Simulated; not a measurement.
# Calculated records

```json
{"subject": "Stanene monolayer in a perpendicular field", "lattice_ang": [[4.6117, 0.0, -0.0], [-2.3059, 3.9939, 0.0], [0.0, 0.0, 18.8201]], "atoms": [["Sn", 0.6667, 0.3333, 0.4782], ["Sn", 0.3333, 0.6667, 0.5218]], "method": "plane-wave DFT, r2SCAN-D4, built-in PAW (and 2 further levels or steps)", "program": "unnamed code", "settings_of_one_run": "cutoff 500 eV, 12×12×1 k-mesh, smearing width 0.05 eV, 1 layers, stack stanene monolayer", "cost": "9 runs, 5.2 min in all on 4 threads of Arm Neoverse N1, shared host (the runs of this entry)", "notes": "The program’s warnings: xc potential rough in thin density. Spin-orbit coupling is left out, which matters for the bands of elements this heavy.", "results": {"gap_without_field": "none", "work_function_upper_face": "4.41 eV", "equivalent_conductor_thickness_atoms_held": "3.80 Å"}}
```

[Logs are printed without paths, hosts, clocks, repeated set-up lines and the standing remarks that a program may print on its own settings, such as how far it seeks lower states.]

[Hosts, paths, dates, database ids (printed as entryN), source tags and the programs' standing remarks are cut or masked in the printed files.]

[Maps of the electrostatic potential energy from the program leave out the sawtooth potential of an applied field or a dipole correction, so their vacuum need not be flat; planar profiles and work functions include it.]
